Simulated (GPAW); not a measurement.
Computed results, one entry a study.

```xyz
4
Lattice="3.393 0.000 0.000 -1.697 2.939 0.000 0.000 0.000 16.900" Properties=species:S:1:pos:R:3 subject="Quasiparticle gap of AsP (honeycomb bilayer) in GPAW" method="DFT, LDA, plane waves, PAW (and 1 further level or step)" program="GPAW 26.7.0" settings_of_one_run="cutoff 550 eV, GPAW PAW setups 1.2.1 data release, 9×9×1 k-mesh" cost="5 runs, 16 min in all on 8 MPI ranks of Arm Neoverse V1, shared host (the runs of this entry)" notes="Values taken over the cell’s volume include its vacuum. The start is a generated structure, not a measured one. Limits: no spin-orbit coupling. Bands and cutoff are finite, so the gap is not at the basis limit. The miss can reach some tenths of an eV and take either sign; the mesh is an error of its own." lda_gap="0.65 eV, indirect" g0w0_gap_on_the_mesh="1.50 eV" gw_settings="12×12×1 mesh, 127 bands, screening to 48 eV, full frequency, Hilbert transform" known_limits="not at the basis limit; no spin-orbit coupling"
P     0.000    1.959    6.947
As    1.697    0.980    5.628
P     0.000    1.959   11.271
As    1.697    0.980    9.954
```

```xyz
6
Lattice="3.242 0.000 0.000 -1.621 2.808 0.000 0.000 0.000 20.800" Properties=species:S:1:pos:R:3 subject="MoSe2 (bilayer of trigonal-prismatic sheets, stacked parallel): G0W0 with GPAW, start to end" method="DFT, LDA, plane waves, PAW (and 1 further level or step)" program="GPAW 26.7.0" settings_of_one_run="cutoff 550 eV, GPAW PAW setups 1.2.1 data release, 9×9×1 k-mesh" cost="5 runs, 21 min in all on 8 MPI ranks of Arm Neoverse V1, shared host (the runs of this entry)" notes="Values taken over the cell’s volume include its vacuum. The start is a generated structure, not a measured one. Limits: no spin-orbit coupling. Bands and cutoff are finite, so the gap is not at the basis limit. The miss can reach some tenths of an eV and take either sign; the mesh is an error of its own." lda_gap="1.44 eV, indirect" g0w0_gap_on_the_mesh="1.89 eV" gw_settings="12×12×1 mesh, 143 bands, screening to 48 eV, full frequency, Hilbert transform" known_limits="not at the basis limit; no spin-orbit coupling"
Mo    0.000    1.872    6.850
Se    1.621    0.936    8.505
Se    1.621    0.936    5.195
Mo    0.000    1.872   13.950
Se    1.621    0.936   15.605
Se    1.621    0.936   12.295
```

[Paths, hosts, dates, memory and timing lines, banners, echoed tables and standing remarks are left out of the program output.]

[Logs are printed without paths, hosts, clocks, repeated set-up lines and the standing remarks that a program may print on its own settings, such as how far it seeks lower states.]

[Runs of the session that timed out or met a known fault of the program may be left out.]

[Hosts, paths, dates, database ids (printed as entryN), source tags and the programs' standing remarks are cut or masked in the printed files.]
